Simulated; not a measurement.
# What SrZrO3 (model cell, started as cubic perovskite with Zr in the octahedra) distorts into

Which phase does SrZrO3 (model cell, started as cubic perovskite with Zr in the octahedra) fall into along its unstable mode, and how much energy does it gain?

Program: an electronic-structure code. Level of theory: DFT LDA, scalar-relativistic, plane waves, PAW; PAW set soft_1. Results are calculated unless marked as measured.

Most raw output is cut from this account.

The structure was built from a prototype and need not be the compound's stable phase.

## Step 1: The starting structure

Symmetry: Pm-3m, No. 221, cubic system. Conventional cell: a = 4.096 Å, b = 4.096 Å, c = 4.096 Å, α = 90.00°, β = 90.00°, γ = 90.00°. Sr has 12 O at 2.90 Å nearest. Nearest to Zr lie 6 O at 2.05 Å. Nearest to O lie 2 Zr at 2.05 Å and 4 Sr at 2.90 Å. Farther neighbours and most contacts between anions are not listed.

## Step 2: The dispersion

The cell comes from relaxations at this level that are not shown. Stability and thermal properties need the whole zone. Linear response on a 4×4×4 q mesh gives force constants as far as a supercell of that size would, and the tensors from the zone-centre run are typed in so that the long-range dipole term is interpolated apart.

input.yaml reads:

```yaml
crystal:
  lattice:
    - [4.0956561794, 0.0, 0.0]
    - [0.0, 4.0956561794, 0.0]
    - [0.0, 0.0, 4.0956561794]
  atoms:
    - { symbol: Sr, position: [0.0, 0.0, 0.0] }
    - { symbol: Zr, position: [0.5, 0.5, 0.5] }
    - { symbol: O, position: [0.5, 0.5, 0.0] }
    - { symbol: O, position: [0.5, 0.0, 0.5] }
    - { symbol: O, position: [0.0, 0.5, 0.5] }
kpoints:
  mp_grid: { grid: [8, 8, 8] }
hamiltonian:
  xc: lda
  pseudopotentials: { kind: paw, paw: { folder: soft_1 }, xc_functional: pbe }
scf:
  occupations: { method: fixed }
output:
  eigenvalues: true
phonons:
  method: dfpt
  qmesh: [4, 4, 4]
  temperatures: { t_max: 1000, t_step: 50 }
  qpath:
    path:
      - [[0.0, 0.0, 0.0], [0.0, 0.5, 0.0], [0.5, 0.5, 0.0], [0.0, 0.0, 0.0], [0.5, 0.5, 0.5], [0.0, 0.5, 0.0]]
      - [[0.5, 0.5, 0.5], [0.5, 0.5, 0.0]]
    npoints: 10
  non_analytic_term:
    high_frequency_dielectric_tensor: [[4.6136, 0.0, 0.0], [0.0, 4.6136, 0.0], [0.0, 0.0, 4.6136]]
    born_effective_charges:
      - { species: Sr, tensor: [[2.5732, 0.0, 0.0], [0.0, 2.5732, 0.0], [0.0, 0.0, 2.5732]] }
      - { species: Zr, tensor: [[5.9955, 0.0, 0.0], [0.0, 5.9955, 0.0], [0.0, 0.0, 5.9955]] }
      - { species: O, tensor: [[-1.8704, 0.0, 0.0], [0.0, -1.8704, 0.0], [0.0, 0.0, -4.8279]] }
      - { species: O, tensor: [[-1.8704, 0.0, 0.0], [0.0, -4.8279, 0.0], [0.0, 0.0, -1.8704]] }
      - { species: O, tensor: [[-4.8279, 0.0, 0.0], [0.0, -1.8704, 0.0], [0.0, 0.0, -1.8704]] }
    source: "zone-centre run at this cell"
```

The run is started by

```sh
$ dft run input.yaml --threads 4 --pin off --max-ram 16384MiB --backend cpu --events-out ev --progress --plain --runs-dir out
```

It took 4.6 min on 4 threads of Intel Xeon 6975P-C (Granite Rapids), shared host; peak memory 2.2 GiB.

Numbers from this step:

```
gap on the k-mesh                                       : 3.329 eV
volume per atom                                         : 13.74 Å³
sum-rule residual before enforcement                    : 5.89e-5 eV/Å²
lowest frequency on the path                            : -194.6 cm⁻¹
point group                                             : m-3m
highest frequency on the path or at a solved wavevector : 876.0 cm⁻¹
highest optical mode at the zone centre (no LO-TO term) : 593.3 cm⁻¹
lowest optical zone-centre mode                         : -95.58 cm⁻¹
lowest mode on the q mesh (acoustic modes at Γ apart)   : -194.6 cm⁻¹
```

Frequencies (cm⁻¹) solved at each irreducible wavevector; negative means imaginary. Frequencies by wavevector, by row:

```
q in reciprocal lattice units  star  mode 1  mode 2  mode 3  mode 4  mode 13  mode 14  mode 15
                        0 0 0     1   -95.6   -95.6   -95.6       0    593.3    593.3    593.3
                     0 0 0.25     6   -64.3   -64.3    38.1    38.1    590.1    590.1    797.7
                     0 0 -0.5     3    26.7    26.7    38.5    38.5    586.5    586.5    805.1
                  0 0.25 0.25    12  -104.7   -60.6   -18.9    68.8    586.9    623.9    818.5
                  0 0.25 -0.5    12  -122.8   -31.8   -22.4    46.3    583.4    629.1    829.5
                  0 -0.5 -0.5     3  -182.9     -66     -66    59.7    580.1    642.9    847.3
               0.25 0.25 0.25     8    -118   -89.5   -89.5      49    619.5    619.5    837.3
               0.25 0.25 -0.5    12  -140.7  -105.9     -90    42.5    615.1    629.3    848.9
               0.25 -0.5 -0.5     6  -188.7    -128    -128    54.9    616.4    637.6    863.3
               -0.5 -0.5 -0.5     1  -194.6  -194.6  -194.6    54.4    632.2    632.2      876
```

Interpolated from a 4×4×4 q mesh, with the LO-TO term (at Γ the limit along the path; where Γ stands inside the path, tables give the limit on arrival). Phonon branches along the path, in cm⁻¹:

```
    point  branch 1  branch 2  branch 3  branch 4  branch 12  branch 13  branch 14  branch 15
        Γ       -96       -96         0         0        340        593        593        785
  halfway       -64       -64        38        38        374        590        590        798
        X        27        27        38        38        411        586        586        805
  halfway      -123       -32       -22        46        399        583        629        830
        M      -183       -66       -66        60        374        580        643        847
  halfway      -105       -61       -19        69        375        587        624        818
        Γ       -96       -96         0         0        340        593        593        785
  halfway      -118       -90       -90        49        372        620        620        837
        R      -195      -195      -195        54        352        632        632        876
  halfway      -141      -106       -90        42        388        615        629        849
        X        27        27        38        38        411        586        586        805
jump to R      -195      -195      -195        54        352        632        632        876
  halfway      -189      -128      -128        55        363        616        638        863
        M      -183       -66       -66        60        374        580        643        847
```

Symmetry leaves 10 wavevectors to solve. The lowest mode among them, the acoustic zeros apart, lies at q = (-0.5, -0.5, -0.5) and is imaginary, 194.6i cm⁻¹, so the energy falls along it.

## Step 3: The mode frozen in, largest atomic shift 0 Å

The mode followed lies at q = (-0.5, -0.5, -0.5) with frequency 194.6i cm⁻¹ and is 3-fold degenerate, the softest among the wavevectors solved. At small amplitude the distorted cell has space group no. 74 by a symmetry search on the positions. The undistorted cell that holds it gives the zero of energy on the same k mesh.

System of this step: SrZrO3 (model cell, started as cubic perovskite with Zr in the octahedra). Symmetry: Pm-3m, No. 221, cubic system. Conventional cell: a = 4.096 Å, b = 4.096 Å, c = 4.096 Å, α = 90.00°, β = 90.00°, γ = 90.00°. Nearest to Sr lie 12 O at 2.90 Å. Nearest to Zr lie 6 O at 2.05 Å. Nearest to O lie 2 Zr at 2.05 Å and 4 Sr at 2.90 Å. Farther neighbours and most contacts between anions are not listed.

input.yaml reads:

```yaml
crystal:
  lattice:
    - [4.0956561794, 4.0956561794, 0.0]
    - [4.0956561794, 0.0, 4.0956561794]
    - [4.0956561794, 0.0, -4.0956561794]
  atoms:
    - { symbol: Sr, position: [0.0, 0.0, 0.0] }
    - { symbol: Sr, position: [0.0, 0.5, 0.5] }
    - { symbol: Zr, position: [0.5, 0.25, 0.75] }
    - { symbol: Zr, position: [0.5, 0.75, 0.25] }
    - { symbol: O, position: [0.5, 0.0, 0.0] }
    - { symbol: O, position: [0.5, 0.5, 0.5] }
    - { symbol: O, position: [0.0, 0.5, 0.0] }
    - { symbol: O, position: [0.0, 0.0, 0.5] }
    - { symbol: O, position: [0.5, 0.0, 0.5] }
    - { symbol: O, position: [0.5, 0.5, 0.0] }
kpoints:
  mp_grid: { grid: [6, 6, 6] }
hamiltonian:
  xc: lda
  pseudopotentials: { kind: paw, paw: { folder: soft_1 }, xc_functional: pbe }
scf:
  occupations: { method: gaussian, width: 0.02 }
output:
  forces: true
  stress: true
  eigenvalues: true
```

The job ended after 1.1 s (4 threads; peak memory 0.54 GiB; 3.9 s of CPU time).

Numbers from this step:

* pressure: -0.002924 GPa
* energy from the undistorted cell: 0 meV/atom

At this level the gap is 3.33 eV on the k-mesh of the self-consistent run, which can miss the band edges.

## Step 4: The mode frozen in, largest atomic shift 0.45 Å

The atoms are moved along the unstable eigenvector, the largest shift by 0.45 Å, with the cell fixed.

input.yaml, the sections that differ from step 3:

```yaml
crystal:
  lattice:
    - [4.0956561794, 4.0956561794, 0.0]
    - [4.0956561794, 0.0, 4.0956561794]
    - [4.0956561794, 0.0, -4.0956561794]
  atoms:
    - { symbol: Sr, position: [0.0, 0.0, 0.0] }
    - { symbol: Sr, position: [0.0, 0.5, 0.5] }
    - { symbol: Zr, position: [0.5, 0.25, 0.75] }
    - { symbol: Zr, position: [0.5, 0.75, 0.25] }
    - { symbol: O, position: [0.5776915927, -0.0776915927, -0.0776915927] }
    - { symbol: O, position: [0.4223084073, 0.5776915927, 0.5776915927] }
    - { symbol: O, position: [0.0, 0.4611542037, 0.0388457963] }
    - { symbol: O, position: [0.0, 0.0388457963, 0.4611542037] }
    - { symbol: O, position: [0.5, 0.0388457963, 0.4611542037] }
    - { symbol: O, position: [0.5, 0.4611542037, 0.0388457963] }
# kpoints, hamiltonian, scf, output: as in step 3
```

The job ended after 2.7 s (4 threads; peak memory 0.62 GiB; 10 s of CPU time).

This step gave:

```yaml
pressure: -3.717 GPa
gap_on_the_k_mesh: 3.542 eV
energy_from_the_undistorted_cell: -49.75 meV/atom
```

The energy, extrapolated to zero smearing, is -49.75 meV/atom against the undistorted cell.

The run ends at a pressure of -3.72 GPa, with forces up to 0.37 eV/Å.

## Step 5: Energy along the mode, all amplitudes (two of the runs are shown above)

An imaginary frequency means negative curvature, so the energy should fall and then rise again as anharmonic terms take over.

Numbers from this step:

```yaml
depth_at_the_lowest_point_sampled: 49.75 meV/atom
largest_atomic_shift_at_that_point: 0.45 Å
```

Energy from the parent against largest atomic shift:

```
largest atomic shift (Å)  energy from the parent (meV/atom)
                   0.000                                  0
                   0.040                              -0.71
                   0.080                              -2.81
                   0.140                              -8.32
                   0.220                              -19.1
                   0.320                              -34.9
                   0.450                              -49.8
                   0.600                              -37.9
```

Displacement at unit largest shift by atom:

```
atom   x (Å)   y (Å)   z (Å)   size
 Sr1   0.000   0.000   0.000  0.000
 Sr2   0.000   0.000   0.000  0.000
 Zr3   0.000   0.000   0.000  0.000
 Zr4   0.000   0.000   0.000  0.000
  O5  -0.707   0.707   0.000  1.000
  O6   0.707  -0.707   0.000  1.000
  O7   0.000   0.000  -0.707  0.707
  O8   0.000   0.000   0.707  0.707
  O9   0.000   0.000   0.707  0.707
 O10   0.000   0.000  -0.707  0.707
```

The lowest of the steps tried is at 0.45 Å, 49.8 meV/atom below the parent; the bottom of the well need not coincide with a step.

## Step 6: Relaxation from the frozen mode

Starting from the lowest point found, all atoms and the cell are let go, so that strain and other modes of the same symmetry can join in.

input.yaml, as its differences from that of step 4:

```diff
@@ -22,3 +22,3 @@
 scf:
-  occupations: { method: gaussian, width: 0.02 }
+  occupations: { method: fixed }
 output:
@@ -27 +27,10 @@
   eigenvalues: true
+  write_density: true
+  write_potential: true
+  elf: true
+  volumetric_format: npy
+relax:
+  adjacent_minimum: "off"
+  f_tol: 0.002
+  max_steps: 120
+  cell: { stress_tol: 0.03 }
```

Elapsed: 27 s, on 4 threads; peak memory 0.69 GiB; 1.7 min of CPU time.

Relaxation path:

```
step  energy less that of the first step (eV)  largest force component (eV/Å)  pressure (GPa)  volume (Å³)
   1                                   0.0000                          0.2599           -3.72       137.40
   2                                  -0.0887                          0.3021            2.72       131.86
   3                                  -0.1232                          0.1381            1.25       132.71
   4                                  -0.1325                          0.0389            0.23       133.50
   5                                  -0.1339                          0.0059            0.03       133.51
   6                                  -0.1338                          0.0017           -0.04       133.57
   7                                  -0.1339                          0.0002            0.00       133.54
  8*                                  -0.1247                          0.0004           -0.12       133.54
   9                                  -0.1250                          0.0002            0.00       133.44
 10*                                  -0.1248                          0.0002            0.00       133.44
```

Relaxation steps marked * repeat the geometry before them on a plane-wave basis chosen anew for their cell, so energy and pressure can jump there.

Forces are held to the 8 operations that the run works with; a distortion that breaks them can't arise in this run.

```
conventional cell, symmetrised  before  after  change
                         a (Å)   5.792  5.739  -0.9 %
                         b (Å)   8.191  8.060  -1.6 %
                         c (Å)   5.792  5.769  -0.4 %
              volume (Å³/atom)   13.74  13.34  -2.9 %
```

The atoms that moved most (Å, as changes of fractional coordinates times the final cell):

```
atom      dx      dy      dz  length
 O10   0.000   0.000  -0.082   0.082
  O9   0.000   0.000   0.082   0.082
  O8   0.000   0.000   0.082   0.082
  O7   0.000   0.000  -0.082   0.082
 Sr1   0.051  -0.051   0.000   0.072
 Sr2  -0.051   0.051   0.000   0.072
  O5  -0.042   0.042   0.000   0.059
  O6   0.042  -0.042   0.000   0.059
```

Numbers from this step:

- pressure: 8.07e-4 GPa
- gap on the k-mesh: 3.633 eV
- volume per atom: 13.34 Å³

Electrostatic potential energy in the bc plane of the conventional cell at fractional x = 0.000, with atoms of Sr and Zr and O within 0.2 Å of it. With pseudopotentials it is smooth inside the atoms' cores, unlike the true potential.

Values in eV, 9 rows by 16 columns, each cell a mean:
```
  13    9  -10  -83  -96  -31    6   13   13   10   -5  -63  -77  -20    7   13
  13   12    8   -2   -6    5   11   13   13   12    9    5    3    8   12   13
   4    8   11   12   12   12   10    5    3    8   12    2   -2   11   10    5
 -37  -16    8   13   13   11   -6  -33  -37  -15    3  -26  -33   -4   -5  -33
 -51  -31    3  -13  -19    1  -17  -48  -51  -31    4   -3   -7    5  -17  -48
 -26   -7    6  -23  -29   -1    0  -22  -26   -7    9   13   14   11    0  -22
   9   11   12    8    6   12   11    9    9   11   11   10   10   11   11    9
  14   12    7   -4   -7    4   11   13   14   12    5  -17  -24   -1   10   13
  13    9  -11  -86  -98  -33    6   12   13    9  -14  -98 -108  -42    5   12
```
Columns run along b (8.1 Å; values clipped at the 3rd and 97th percentile), rows up along c (5.8 Å), edges of the conventional cell, whose origin can differ from the input's. Atoms in or near the plane, at fractional coordinates: Sr at (0.75, 0.01), Sr at (0.25, 0.99), Zr at (0.00, 0.50), Zr at (0.50, 0.50), O at (0.25, 0.41), O at (0.75, 0.59).

ELF in the bc plane of the conventional cell at fractional x = 0.000, with atoms of Sr and Zr and O within 0.2 Å of it. It is the smooth field of the valence electrons, not physical close to the nuclei.

Ten even steps from '_' (0.02) to '@' (0.85), each cell a mean:
```
____::%%%%====%%%%::________**@@%%++%%@@**____
____..++@@@@@@@@++..________--##@@@@@@##::____
______..++%%%%++..____________::--==--..______
________..::::..______________::------::______
..____________________....__::**%%@@%%**::__..
**==..__..::::..__..==****::--%%%%##@@%%----**
%%%%==..==####==..++%%%%%%##--####++%%##--##%%
--%%**--##@@@@##--**%%--++%%==**@@%%@@**==%%++
**%%++==%%####%%==++%%**##%%----%%%%%%----%%##
%%##--++@@****@@++--##%%%%++....--++--....++%%
--::..++@@@@@@@@++..::--::..______________..::
______--++####++--____________________________
________..::::..______________..==++==..______
______::**####++::__________..**@@@@@@**..____
____::##@@%%%%@@##::________==@@%%**%%@@==____
____--@@%%----%%@@--______..**@@++..++@@**..__
```
Columns run along b (8.1 Å), rows up along c (5.8 Å), edges of the conventional cell, whose origin can differ from the input's. Atoms in or near the plane, at fractional coordinates: Sr at (0.75, 0.01), Sr at (0.25, 0.99), Zr at (0.00, 0.50), Zr at (0.50, 0.50), O at (0.25, 0.41), O at (0.75, 0.59).

Valence density in the bc plane of the conventional cell at fractional x = 0.000, with atoms of Sr and Zr and O within 0.2 Å of it. It is the smooth field of the valence electrons, not physical close to the nuclei.

Ten even steps from '0' (0.0 e/Å³) to '9' (7.8 e/Å³), each cell a mean:
```
00012222100000013331000
00001221000000001210000
00000110000000000000000
00000000000000000000000
00000000000000001110000
11000000001110014641001
43100000013442016961024
54101221024553113531135
54113773114552000100035
32003883002321000000012
00001331000000000000000
00000000000000000000000
00000000000000000000000
00000110000000001210000
00002222000000013331000
00013222100000023232000
```
Columns run along b (8.1 Å), rows up along c (5.8 Å), edges of the conventional cell, whose origin can differ from the input's. Atoms in or near the plane, at fractional coordinates: Sr at (0.75, 0.01), Sr at (0.25, 0.99), Zr at (0.00, 0.50), Zr at (0.50, 0.50), O at (0.25, 0.41), O at (0.75, 0.59).

The distorted start has space group Imma; the relaxation ends in Imma.

## Step 7: The new phase in its own primitive cell

The relaxed structure is symmetrised, reduced to its primitive cell and relaxed tightly, as its phonons need.

input.yaml reads:

```yaml
crystal:
  lattice:
    - [-2.8697374246, 4.0299300197, 2.8846798034]
    - [2.8697374246, -4.0299300197, 2.8846798034]
    - [2.8697374246, 4.0299300197, -2.8846798034]
  atoms:
    - { symbol: Sr, position: [0.7624226298, 0.0124226298, 0.75] }
    - { symbol: Sr, position: [0.2375773702, 0.9875773702, 0.25] }
    - { symbol: Zr, position: [0.5, 0.5, 0.0] }
    - { symbol: Zr, position: [0.0, 0.5, 0.5] }
    - { symbol: O, position: [0.662001305, 0.412001305, 0.25] }
    - { symbol: O, position: [0.337998695, 0.587998695, 0.75] }
    - { symbol: O, position: [0.7990293406, 0.0, 0.2990293406] }
    - { symbol: O, position: [0.2009706594, 0.0, 0.7009706594] }
    - { symbol: O, position: [0.2009706594, 0.5, 0.2009706594] }
    - { symbol: O, position: [0.7990293406, 0.5, 0.7990293406] }
kpoints:
  mp_grid: { grid: [6, 6, 6] }
hamiltonian:
  xc: lda
  pseudopotentials: { kind: paw, paw: { folder: soft_1 }, xc_functional: pbe }
scf:
  occupations: { method: fixed }
output:
  forces: true
  stress: true
  eigenvalues: true
relax:
  adjacent_minimum: "off"
  f_tol: 0.001
  max_steps: 60
  cell: { stress_tol: 0.01 }
```

It took 6 s on 4 threads; peak memory 0.66 GiB; 23 s of CPU time.

Little changed from the start: no atom moved by 0.005 Å and no cell edge by 0.1 %.

This step gave:

```yaml
pressure: 8.08e-4 GPa
direct_gap_on_mesh: 3.672 eV
```

The largest force component left is 0.27 meV/Å and the pressure is 0.001 GPa, within the tolerances set. The cell now holds 13.34 Å³/atom.

[end of part 1 of 2]

[Logs are printed without paths, hosts, clocks, repeated set-up lines and the standing remarks that a program may print on its own settings, such as how far it seeks lower states.]

[Hosts, paths, dates, database ids (printed as entryN), source tags and the programs' standing remarks are cut or masked in the printed files.]
